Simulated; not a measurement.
# Transmission past a defect: armchair GaN nanoribbon (N = 4, H edges), Pt in place of one edge or surface Ga, part 3 of 4

Aim: how much does this defect scatter, and at which energies?

DFT PBE, plane waves, PAW; relaxation of a wire's period (the session's first sound run).

So far. Step 2 (The relaxed wire): The cell's length comes to 5.581 Å with spin left out. Step 3 (Bands of the perfect wire): At the computed energy nearest the Fermi level there are 0 channels a spin; the gap is 3.22 eV.

**4. Relaxation of the scattering region**

This step: DFT PBE, plane waves, PAW; relaxation of a junction in a wire, ends held.

System of this step: armchair GaN nanoribbon (N = 4, H edges), Pt in place of one edge or surface Ga. The cell holds 84 atoms: 27 Ga, 28 N, 28 H and 1 Pt. Cell: a = 14.456 Å, b = 7.000 Å, c = 39.067 Å, α = 90.0°, β = 90.0°, γ = 90.0°. Regions: held atoms, 48 atoms (16 Ga, 16 N and 16 H); free atoms, 36 atoms (11 Ga, 12 N, 12 H and 1 Pt). Vacuum lies along a and b. The structure's axis is c.

36 atoms at the defect are free to relax, while 48 stay where the perfect wire has them, so that the ends still repeat as a lead. The cutoff is set under the files' recommended one to save time.

input.yaml reads:

```yaml
crystal:
  lattice:
    - [14.456, 0.0, 0.0]
    - [0.0, 7.0, 0.0]
    - [0.0, 0.0, 39.0671232298]
  atoms:
    - { symbol: Ga, position: [0.33125062, 0.5, 0.999802244] }
    - { symbol: Ga, position: [0.554078907, 0.5, 0.000954385] }
    - { symbol: "N", position: [0.339033713, 0.5, 0.046663105] }
    - { symbol: "N", position: [0.556713221, 0.5, 0.048366994] }
    - { symbol: H, position: [0.763009636, 0.5, 0.051996544] }
    - { symbol: H, position: [0.278394019, 0.5, 0.059938735] }
    - { symbol: Ga, position: [0.445954209, 0.5, 0.072382956] }
    - { symbol: Ga, position: [0.668782497, 0.5, 0.071230816] }
    - { symbol: "N", position: [0.443319895, 0.5, 0.119795565] }
    - { symbol: "N", position: [0.660999403, 0.5, 0.118091677] }
    - { symbol: H, position: [0.237023481, 0.5, 0.123425115] }
    - { symbol: H, position: [0.721639097, 0.5, 0.131367307] }
    - { symbol: Ga, position: [0.33125062, 0.5, 0.142659387] }
    - { symbol: Ga, position: [0.554078907, 0.5, 0.143811528] }
    - { symbol: "N", position: [0.339033713, 0.5, 0.189520248] }
    - { symbol: "N", position: [0.556713221, 0.5, 0.191224137] }
    - { symbol: H, position: [0.763009636, 0.5, 0.194853686] }
    - { symbol: H, position: [0.278394019, 0.5, 0.202795878] }
    - { symbol: Ga, position: [0.445954209, 0.5, 0.215240099] }
    - { symbol: Ga, position: [0.668782497, 0.5, 0.214087959] }
    - { symbol: "N", position: [0.443319895, 0.5, 0.262652708] }
    - { symbol: "N", position: [0.660999403, 0.5, 0.26094882] }
    - { symbol: H, position: [0.237023481, 0.5, 0.266282258] }
    - { symbol: H, position: [0.721639097, 0.5, 0.27422445] }
    - { symbol: Ga, position: [0.33125062, 0.5, 0.28551653] }
    - { symbol: Ga, position: [0.554078907, 0.5, 0.286668671] }
    - { symbol: "N", position: [0.339033713, 0.5, 0.332377391] }
    - { symbol: "N", position: [0.556713221, 0.5, 0.33408128] }
    - { symbol: H, position: [0.763009636, 0.5, 0.337710829] }
    - { symbol: H, position: [0.278394019, 0.5, 0.345653021] }
    - { symbol: Ga, position: [0.445954209, 0.5, 0.358097242] }
    - { symbol: Ga, position: [0.668782497, 0.5, 0.356945101] }
    - { symbol: "N", position: [0.443319895, 0.5, 0.405509851] }
    - { symbol: "N", position: [0.660999403, 0.5, 0.403805962] }
    - { symbol: H, position: [0.237023481, 0.5, 0.409139401] }
    - { symbol: H, position: [0.721639097, 0.5, 0.417081593] }
    - { symbol: Ga, position: [0.33125062, 0.5, 0.428373673] }
    - { symbol: Ga, position: [0.554078907, 0.5, 0.429525814] }
    - { symbol: "N", position: [0.339033713, 0.5, 0.475234534] }
    - { symbol: "N", position: [0.556713221, 0.5, 0.476938423] }
    - { symbol: H, position: [0.763009636, 0.5, 0.480567972] }
    - { symbol: H, position: [0.278394019, 0.5, 0.488510164] }
    - { symbol: Ga, position: [0.445954209, 0.5, 0.500954385] }
    - { symbol: Pt, position: [0.668782497, 0.5, 0.499802244], spin: 0.6 }
    - { symbol: "N", position: [0.443319895, 0.5, 0.548366994] }
    - { symbol: "N", position: [0.660999403, 0.5, 0.546663105] }
    - { symbol: H, position: [0.237023481, 0.5, 0.551996544] }
    - { symbol: H, position: [0.721639097, 0.5, 0.559938735] }
    - { symbol: Ga, position: [0.33125062, 0.5, 0.571230816] }
    - { symbol: Ga, position: [0.554078907, 0.5, 0.572382956] }
    - { symbol: "N", position: [0.339033713, 0.5, 0.618091677] }
    - { symbol: "N", position: [0.556713221, 0.5, 0.619795565] }
    - { symbol: H, position: [0.763009636, 0.5, 0.623425115] }
    - { symbol: H, position: [0.278394019, 0.5, 0.631367307] }
    - { symbol: Ga, position: [0.445954209, 0.5, 0.643811528] }
    - { symbol: Ga, position: [0.668782497, 0.5, 0.642659387] }
    - { symbol: "N", position: [0.443319895, 0.5, 0.691224137] }
    - { symbol: "N", position: [0.660999403, 0.5, 0.689520248] }
    - { symbol: H, position: [0.237023481, 0.5, 0.694853686] }
    - { symbol: H, position: [0.721639097, 0.5, 0.702795878] }
    - { symbol: Ga, position: [0.33125062, 0.5, 0.714087959] }
    - { symbol: Ga, position: [0.554078907, 0.5, 0.715240099] }
    - { symbol: "N", position: [0.339033713, 0.5, 0.76094882] }
    - { symbol: "N", position: [0.556713221, 0.5, 0.762652708] }
    - { symbol: H, position: [0.763009636, 0.5, 0.766282258] }
    - { symbol: H, position: [0.278394019, 0.5, 0.77422445] }
    - { symbol: Ga, position: [0.445954209, 0.5, 0.786668671] }
    - { symbol: Ga, position: [0.668782497, 0.5, 0.78551653] }
    - { symbol: "N", position: [0.443319895, 0.5, 0.83408128] }
    - { symbol: "N", position: [0.660999403, 0.5, 0.832377391] }
    - { symbol: H, position: [0.237023481, 0.5, 0.837710829] }
    - { symbol: H, position: [0.721639097, 0.5, 0.845653021] }
    - { symbol: Ga, position: [0.33125062, 0.5, 0.856945101] }
    - { symbol: Ga, position: [0.554078907, 0.5, 0.858097242] }
    - { symbol: "N", position: [0.339033713, 0.5, 0.903805962] }
    - { symbol: "N", position: [0.556713221, 0.5, 0.905509851] }
    - { symbol: H, position: [0.763009636, 0.5, 0.909139401] }
    - { symbol: H, position: [0.278394019, 0.5, 0.917081593] }
    - { symbol: Ga, position: [0.445954209, 0.5, 0.929525814] }
    - { symbol: Ga, position: [0.668782497, 0.5, 0.928373673] }
    - { symbol: "N", position: [0.443319895, 0.5, 0.976938423] }
    - { symbol: "N", position: [0.660999403, 0.5, 0.975234534] }
    - { symbol: H, position: [0.237023481, 0.5, 0.980567972] }
    - { symbol: H, position: [0.721639097, 0.5, 0.988510164] }
magnetization:
  spin_polarized: true
kpoints:
  mp_grid: { grid: [1, 1, 1] }
scf:
  occupations: { method: fermi_dirac, width: 0.1 }
hamiltonian:
  xc: pbe
relax:
  constraints:
    - { sites: [0, 1, 2, 3, 4, 5, 6, 7, 8, 9, 10, 11, 12, 13, 14, 15, 16, 17, 18, 19, 20, 21, 22, 23, 60, 61, 62, 63, 64, 65, 66, 67, 68, 69, 70, 71, 72, 73, 74, 75, 76, 77, 78, 79, 80, 81, 82, 83] }
  f_tol: 0.06
  max_steps: 35
basis:
  ecutwfc: "350 eV"
```

On the command line:

```sh
dft run input.yaml --threads 4 --pin off --max-ram 16384MiB --backend cpu --events-out ev --progress --plain --runs-dir out
```

Numbers of over 12 decimals in the logs are rounded to 6 here.

The program printed:

```text
[...]
Crystal: 84 atoms, lattice volume = 3953.280 Å³
Basis set: ecut = 350 eV, 58823 PW (Γ), exchange–correlation on 180×90×480 points (8 copies of the dense FFT grid, shifted against one another)
Bands: 353, of which v1, the nominal top of the filled ones, is band 269 counted from 1 (268 counted from 0)
Symmetry: 2 space group operations
[...]
k-points: 1
[...]
Starting moments: Σ|m| = 0.6 μB on 1 of 84 sites
[...]
SCF iter   1: F=—  HF=-125946.608858 eV  |F-HF|=—  |Δ(HF+E_count)|=         —  Δρ=3.90e-2 (↑3.90e-2 ↓3.89e-2)  dr2=3.10e2  dr2_m=9.23e-2  M=0.548 μB ∫|m|=0.565 μB  β_m=0.30  ethr=3.10e-3  ⟨swp⟩=5.0  Hψ=2824  notcnv=0  defer=46
[...]
spin=Collinear: LDOS preconditioning applied to the charge; magnetization (m = ρ↑ − ρ↓) channel mixes plain (no charge-response kernel on spin).
SCF iter   2: F=—  HF=-125866.702870 eV  |F-HF|=—  |Δ(HF+E_count)|=    7.99e1  Δρ=1.49e-2 (↑1.49e-2 ↓1.48e-2)  dr2=3.40e1  dr2_m=4.65e-2  M=0.639 μB ∫|m|=0.654 μB  β_m=0.30  ethr=3.10e-3  ⟨swp⟩=4.0  Hψ=1695  notcnv=0  defer=104
[...]
SCF iter   8: F=—  HF=-125858.328774 eV  |F-HF|=—  |Δ(HF+E_count)|=   6.53e-2  Δρ=8.77e-4 (↑7.74e-4 ↓8.77e-4)  dr2=1.13e-1  dr2_m=1.67e-3  M=1.257 μB ∫|m|=1.284 μB  β_m=0.30  ethr=9.44e-5  ⟨swp⟩=2.0  Hψ=906  notcnv=0  defer=78
[...]
spin-set hold released at iteration 8 (site moments contracting): the magnetisation degrees of freedom join the quasi-Newton model from the next iteration; the mixer history was flushed
SCF iter   9: F=—  HF=-125858.344283 eV  |F-HF|=—  |Δ(HF+E_count)|=   1.55e-2  Δρ=6.78e-4 (↑5.87e-4 ↓6.78e-4)  dr2=7.68e-2  dr2_m=1.32e-3  M=1.273 μB ∫|m|=1.299 μB  β_m=0.61  ethr=2.10e-5  ⟨swp⟩=1.0  Hψ=812  notcnv=0  defer=78
[...]
SCF iter  16: F=-125858.368376 eV  HF=-125858.368379 eV  |F-HF|=2.49e-6  |Δ(HF+E_count)|=   1.45e-5  Δρ=1.19e-5 (↑1.19e-5 ↓1.08e-5)  dr2=2.27e-5  dr2_m=5.10e-7  M=1.389 μB ∫|m|=1.421 μB  ethr=1.15e-8  ⟨swp⟩=3.0  Hψ=1605  notcnv=0
SCF 1 converged in 16 iterations: F = -125858.368376 eV  dr2 = 2.27e-5
[...]
relax step   1: F+E_penalty+E_count = -125858.36837614 eV  Δ(F+E_penalty+E_count) = +0.000e0 eV  max|allowed force component| = 3.286e0 eV/Å  Δτ_max = 0.0000 Å  (16 SCF iters, dr2 threshold 9.00e-5 eV, accepted)
[...]
Starting moments: Σ|m| = 0.6 μB on 1 of 84 sites; this step starts from the density that it was given
[...]
SCF iter  11: F=-125858.970480 eV  HF=-125858.970493 eV  |F-HF|=1.30e-5  |Δ(HF+E_count)|=   4.33e-5  Δρ=1.99e-5 (↑1.56e-5 ↓1.99e-5)  dr2=4.49e-5  dr2_m=3.73e-6  M=0.923 μB ∫|m|=0.967 μB  ethr=1.86e-8  ⟨swp⟩=2.0  Hψ=2118  notcnv=0
SCF 2 converged in 11 iterations: F = -125858.970480 eV  dr2 = 4.49e-5
relax step   2: F+E_penalty+E_count = -125858.97048037 eV  Δ(F+E_penalty+E_count) = -6.021e-1 eV  max|allowed force component| = 1.722e0 eV/Å  Δτ_max = 0.1921 Å  (11 SCF iters, dr2 threshold 1.00e-4 eV, accepted)
SCF iter   1: F=—  HF=-125859.553954 eV  |F-HF|=—  |Δ(HF+E_count)|=         —  Δρ=3.41e-3 (↑2.20e-3 ↓3.41e-3)  dr2=5.35e-1  dr2_m=5.87e-2  M=0.717 μB ∫|m|=0.805 μB  β_m=0.30  ethr=7.59e-4  ⟨swp⟩=5.0  Hψ=1707  notcnv=0  defer=77
[...]
spin=Collinear: Resta preconditioning applied to the charge; magnetization (m = ρ↑ − ρ↓) channel mixes plain (no charge-response kernel on spin).
SCF iter   2: F=—  HF=-125859.483849 eV  |F-HF|=—  |Δ(HF+E_count)|=   7.01e-2  Δρ=2.29e-3 (↑1.49e-3 ↓2.29e-3)  dr2=2.15e-1  dr2_m=2.93e-2  M=0.772 μB ∫|m|=0.850 μB  β_m=0.43  ethr=9.96e-5  ⟨swp⟩=2.0  Hψ=1216  notcnv=0  defer=84
[...]
SCF iter  11: F=-125859.468215 eV  HF=-125859.468215 eV  |F-HF|=2.19e-8  |Δ(HF+E_count)|=   4.27e-7  Δρ=2.67e-6 (↑2.67e-6 ↓2.36e-6)  dr2=1.77e-7  dr2_m=1.83e-7  M=0.925 μB ∫|m|=1.032 μB  ethr=2.34e-10  ⟨swp⟩=1.0  Hψ=1909  notcnv=0
SCF 3 converged in 11 iterations: F = -125859.468215 eV  dr2 = 1.77e-7
relax step   3: F+E_penalty+E_count = -125859.46821483 eV  Δ(F+E_penalty+E_count) = -4.977e-1 eV  max|allowed force component| = 1.337e0 eV/Å  Δτ_max = 0.1951 Å  (11 SCF iters, dr2 threshold 1.00e-4 eV, accepted)
[... from here on, the SCF cycles and remarks between the steps are left out ...]
relax step   4: F+E_penalty+E_count = -125859.81473428 eV  Δ(F+E_penalty+E_count) = -3.465e-1 eV  max|allowed force component| = 1.614e0 eV/Å  Δτ_max = 0.1967 Å  (10 SCF iters, dr2 threshold 1.00e-4 eV, accepted)
relax step   5: F+E_penalty+E_count = -125859.98392194 eV  Δ(F+E_penalty+E_count) = -1.692e-1 eV  max|allowed force component| = 1.141e0 eV/Å  Δτ_max = 0.1165 Å  (8 SCF iters, dr2 threshold 1.00e-4 eV, accepted)
relax step   6: F+E_penalty+E_count = -125860.12687802 eV  Δ(F+E_penalty+E_count) = -1.430e-1 eV  max|allowed force component| = 4.541e-1 eV/Å  Δτ_max = 0.2000 Å  (8 SCF iters, dr2 threshold 1.00e-4 eV, accepted)
relax step   7: F+E_penalty+E_count = -125860.16892402 eV  Δ(F+E_penalty+E_count) = -4.205e-2 eV  max|allowed force component| = 3.020e-1 eV/Å  Δτ_max = 0.2000 Å  (8 SCF iters, dr2 threshold 3.27e-5 eV, accepted)
relax step   8: F+E_penalty+E_count = -125860.18116315 eV  Δ(F+E_penalty+E_count) = -1.224e-2 eV  max|allowed force component| = 2.140e-1 eV/Å  Δτ_max = 0.0702 Å  (8 SCF iters, dr2 threshold 1.45e-5 eV, accepted)
relax step   9: F+E_penalty+E_count = -125860.18648653 eV  Δ(F+E_penalty+E_count) = -5.323e-3 eV  max|allowed force component| = 1.404e-1 eV/Å  Δτ_max = 0.0776 Å  (8 SCF iters, dr2 threshold 2.02e-5 eV, accepted)
relax step  10: F+E_penalty+E_count = -125860.18785351 eV  Δ(F+E_penalty+E_count) = -1.367e-3 eV  max|allowed force component| = 1.666e-2 eV/Å  Δτ_max = 0.0323 Å  (6 SCF iters, dr2 threshold 8.48e-6 eV, accepted)
[...]
SCF iter   6: F=-125860.187856 eV  HF=-125860.187856 eV  |F-HF|=2.91e-10  |Δ(HF+E_count)|=  8.00e-10  Δρ=1.07e-7 (↑8.89e-8 ↓1.07e-7)  dr2=2.86e-10  dr2_m=2.88e-10  M=0.914 μB ∫|m|=1.032 μB  ethr=1.00e-12  ⟨swp⟩=1.0  Hψ=1820  notcnv=0
SCF 11 converged in 6 iterations: F = -125860.187856 eV  dr2 = 2.86e-10
relax step  11: F+E_penalty+E_count = -125860.18785649 eV  Δ(F+E_penalty+E_count) = -2.986e-6 eV  max|allowed force component| = 1.761e-2 eV/Å  Δτ_max = 0.0000 Å  (6 SCF iters, accepted)
SCF converged after 6 iterations
Magnetization: 0.9145 μB (268.9572 up, 268.0428 down)
Absolute magnetization: 1.0260 μB (∫|ρ↑−ρ↓|, with the PAW one-centre terms)
[...]
atom   5  H      0.01071339    -0.00000000    -0.00570746
  atom   6  H     -0.02333615     0.00000000     0.01113778
  atom   7  Ga     0.00192166    -0.00000000     0.00214440
  atom   8  Ga    -0.00667763     0.00000000     0.00364739
  atom   9  N      0.00304332    -0.00000000    -0.00095729
  atom  10  N     -0.02941665     0.00000000    -0.01014924
  atom  11  H     -0.01092056     0.00000000    -0.00546740
  atom  12  H      0.02322448    -0.00000000     0.01204547
  atom  13  Ga     0.00737723    -0.00000000     0.00013239
  atom  14  Ga    -0.00002119     0.00000000     0.00278610
  atom  15  N      0.02706686    -0.00000000    -0.00832311
  atom  16  N     -0.01328625     0.00000000    -0.00144232
  atom  17  H      0.01070511    -0.00000000    -0.01308798
  atom  18  H     -0.02405833     0.00000000     0.00938043
  atom  19  Ga    -0.00662840     0.00000000    -0.02120732
  atom  20  Ga     0.01980148    -0.00000000     0.00506947
  atom  21  N     -0.09610230     0.00000000    -0.14399844
  atom  22  N      0.09699310    -0.00000000    -0.20039019
  atom  23  H     -0.03808207     0.00000000    -0.02512877
  atom  24  H      0.00462979    -0.00000000     0.01510972
  atom  25  Ga     0.00142556    -0.00000000     0.00277910
  atom  26  Ga    -0.00331759     0.00000000    -0.00237768
  atom  27  N     -0.00107457     0.00000000    -0.00328161
  atom  28  N      0.00368942    -0.00000000     0.00217978
  atom  29  H     -0.00038636     0.00000000    -0.00057873
  atom  30  H      0.00058715    -0.00000000     0.00225890
  atom  31  Ga     0.00015463    -0.00000000     0.00027573
  atom  32  Ga    -0.00209116     0.00000000    -0.00221690
  atom  33  N      0.00402068    -0.00000000    -0.00159981
  atom  34  N      0.00037230    -0.00000000     0.00952690
  atom  35  H      0.00128524    -0.00000000     0.00149600
  atom  36  H      0.00257462    -0.00000000    -0.00266712
  atom  37  Ga    -0.00309140     0.00000000     0.00484797
  atom  38  Ga    -0.00454253     0.00000000    -0.00268440
  atom  39  N     -0.00164345     0.00000000    -0.00400416
  atom  40  N      0.00660038    -0.00000000    -0.01269860
[...]
atom  73  Ga     0.01413565    -0.00000000     0.00569349
  atom  74  Ga    -0.00030930     0.00000000    -0.00283157
  atom  75  N      0.02532021    -0.00000000    -0.00930651
  atom  76  N     -0.00508636     0.00000000    -0.00090449
  atom  77  H      0.01086454    -0.00000000    -0.00547838
  atom  78  H     -0.02314173     0.00000000     0.01197268
  atom  79  Ga     0.00233823    -0.00000000     0.00234696
  atom  80  Ga    -0.00719538     0.00000000     0.00244122
  atom  81  N      0.00415840    -0.00000000    -0.00156149
  atom  82  N     -0.02849682     0.00000000    -0.00950512
  atom  83  H     -0.01087194     0.00000000    -0.00562132
  atom  84  H      0.02326377    -0.00000000     0.01125591
  max |Σ_I F_I| component: 2.80e-5 eV/Å
--- Relaxed structure (11 steps of the walk, 11 accepted, 0 SCFs on fresh bases) ---
  F+E_penalty+E_count = -125860.18785649 eV   max|allowed force component| = 1.761e-2 eV/Å
  atoms:
    - { symbol: Ga, position: [0.331251, 0.5, 0.999802] }
    - { symbol: Ga, position: [0.554079, 0.5, 0.000954385] }
    - { symbol: N, position: [0.339034, 0.5, 0.046663105] }
    - { symbol: N, position: [0.556713, 0.5, 0.048367] }
    - { symbol: H, position: [0.763010, 0.5, 0.051997] }
    - { symbol: H, position: [0.278394, 0.5, 0.059938735] }
    - { symbol: Ga, position: [0.445954, 0.5, 0.072383] }
    - { symbol: Ga, position: [0.668782497, 0.5, 0.071231] }
    - { symbol: N, position: [0.443320, 0.5, 0.119796] }
    - { symbol: N, position: [0.660999, 0.5, 0.118092] }
    - { symbol: H, position: [0.237023, 0.5, 0.123425115] }
    - { symbol: H, position: [0.721639, 0.5, 0.131367307] }
    - { symbol: Ga, position: [0.331251, 0.5, 0.142659387] }
    - { symbol: Ga, position: [0.554079, 0.5, 0.143812] }
    - { symbol: N, position: [0.339034, 0.5, 0.189520248] }
    - { symbol: N, position: [0.556713, 0.5, 0.191224] }
    - { symbol: H, position: [0.763010, 0.5, 0.194854] }
    - { symbol: H, position: [0.278394, 0.5, 0.202796] }
    - { symbol: Ga, position: [0.445954, 0.5, 0.215240099] }
    - { symbol: Ga, position: [0.668782497, 0.5, 0.214087959] }
    - { symbol: N, position: [0.443320, 0.5, 0.262652708] }
    - { symbol: N, position: [0.660999, 0.5, 0.26094882] }
    - { symbol: H, position: [0.237023, 0.5, 0.266282258] }
    - { symbol: H, position: [0.721639, 0.5, 0.27422445] }
    - { symbol: Ga, position: [0.331214, 0.5, 0.285379] }
    - { symbol: Ga, position: [0.554043, 0.5, 0.286227] }
    - { symbol: N, position: [0.339800, 0.5, 0.332176] }
    - { symbol: N, position: [0.558420, 0.5, 0.333361] }
    - { symbol: H, position: [0.765258, 0.5, 0.332831] }
    - { symbol: H, position: [0.279640, 0.5, 0.345764] }
    - { symbol: Ga, position: [0.447687, 0.5, 0.357173] }
    - { symbol: Ga, position: [0.673872, 0.5, 0.353790] }
    - { symbol: N, position: [0.448308, 0.5, 0.404423] }
    - { symbol: N, position: [0.669611, 0.5, 0.400468] }
    - { symbol: H, position: [0.243145, 0.5, 0.412600] }
    - { symbol: H, position: [0.729370, 0.5, 0.414274] }
    - { symbol: Ga, position: [0.340382, 0.5, 0.429669] }
    - { symbol: Ga, position: [0.562703, 0.5, 0.425594] }
    - { symbol: N, position: [0.354458, 0.5, 0.476440] }
    - { symbol: N, position: [0.571015, 0.5, 0.472443] }
    - { symbol: H, position: [0.769007, 0.5, 0.507976] }
    - { symbol: H, position: [0.295477, 0.5, 0.490747] }
    - { symbol: Ga, position: [0.463832, 0.5, 0.500489] }
    - { symbol: Pt, position: [0.662431, 0.5, 0.507947] }
    - { symbol: N, position: [0.465017, 0.5, 0.548391] }
    - { symbol: N, position: [0.689320, 0.5, 0.555992] }
    - { symbol: H, position: [0.258584, 0.5, 0.548223] }
    - { symbol: H, position: [0.750790, 0.5, 0.568824] }
    - { symbol: Ga, position: [0.349757, 0.5, 0.569425] }
    - { symbol: Ga, position: [0.571221, 0.5, 0.575546] }
    - { symbol: N, position: [0.348807, 0.5, 0.616310] }
    - { symbol: N, position: [0.565168, 0.5, 0.622661] }
    - { symbol: H, position: [0.772492, 0.5, 0.627243] }
    - { symbol: H, position: [0.285789, 0.5, 0.627992] }
    - { symbol: Ga, position: [0.451136, 0.5, 0.644277] }
    - { symbol: Ga, position: [0.677256, 0.5, 0.645621] }
    - { symbol: N, position: [0.443670, 0.5, 0.691427] }
    - { symbol: N, position: [0.664754, 0.5, 0.692086] }
    - { symbol: H, position: [0.237714, 0.5, 0.694399] }
    - { symbol: H, position: [0.722944, 0.5, 0.706795] }
    - { symbol: Ga, position: [0.331251, 0.5, 0.714087959] }
    - { symbol: Ga, position: [0.554079, 0.5, 0.715240099] }
    - { symbol: N, position: [0.339034, 0.5, 0.760949] }
    - { symbol: N, position: [0.556713, 0.5, 0.762653] }
    - { symbol: H, position: [0.763010, 0.5, 0.766282258] }
    - { symbol: H, position: [0.278394, 0.5, 0.774224] }
    - { symbol: Ga, position: [0.445954, 0.5, 0.786668671] }
    - { symbol: Ga, position: [0.668782497, 0.5, 0.78551653] }
    - { symbol: N, position: [0.443320, 0.5, 0.83408128] }
    - { symbol: N, position: [0.660999, 0.5, 0.832377391] }
    - { symbol: H, position: [0.237023, 0.5, 0.837711] }
    - { symbol: H, position: [0.721639, 0.5, 0.845653] }
    - { symbol: Ga, position: [0.331251, 0.5, 0.856945101] }
    - { symbol: Ga, position: [0.554079, 0.5, 0.858097242] }
    - { symbol: N, position: [0.339034, 0.5, 0.903806] }
    - { symbol: N, position: [0.556713, 0.5, 0.905509851] }
    - { symbol: H, position: [0.763010, 0.5, 0.909139401] }
    - { symbol: H, position: [0.278394, 0.5, 0.917082] }
    - { symbol: Ga, position: [0.445954, 0.5, 0.929526] }
    - { symbol: Ga, position: [0.668782497, 0.5, 0.928374] }
    - { symbol: N, position: [0.443320, 0.5, 0.976938] }
    - { symbol: N, position: [0.660999, 0.5, 0.975234534] }
    - { symbol: H, position: [0.237023, 0.5, 0.980567972] }
    - { symbol: H, position: [0.721639, 0.5, 0.988510] }
[key lines of the parts left out:]
Free energy (F): -125860.187856 eV
Fermi energy:    -1.472666 eV
```

The job ended after 8.4 min (4 threads of Arm Neoverse V2, shared host; peak memory 5.5 GiB; 33 min of CPU time).

Step by step:

```csv
step,energy less that of the first step (eV),largest force component (eV/Å)
1,0.0000,3.2859
2,-0.6021,1.7220
3,-1.0998,1.3367
4,-1.4464,1.6139
5,-1.6155,1.1406
6,-1.7585,0.4541
7,-1.8005,0.3020
8,-1.8128,0.2140
9,-1.8181,0.1404
10,-1.8195,0.0167
11,-1.8195,0.0176
```

Forces are held to the 2 operations that the run works with; a distortion that breaks them can't arise in this run.

The atoms that moved most (Å):

```csv
atom,dx,dy,dz,length
H41,0.087,0.000,1.071,1.074
N46,0.409,0.000,0.364,0.548
H48,0.421,0.000,0.347,0.546
H47,0.312,0.000,-0.147,0.345
Pt44,-0.092,0.000,0.318,0.331
N45,0.314,0.000,0.001,0.314
Ga50,0.248,0.000,0.124,0.277
Ga49,0.268,0.000,-0.071,0.277
```

Numbers from this step:

| Property | Result |
| --- | --- |
| energy at zero smearing | -125860.1702 eV |
| total moment | 0.9145 μB |
| absolute moment | 1.026 μB |

[end of part 3 of 4]

[Logs are printed without paths, hosts, clocks, repeated set-up lines and the standing remarks that a program may print on its own settings, such as how far it seeks lower states.]

[Hosts, paths, dates, database ids (printed as entryN), source tags and the programs' standing remarks are cut or masked in the printed files.]
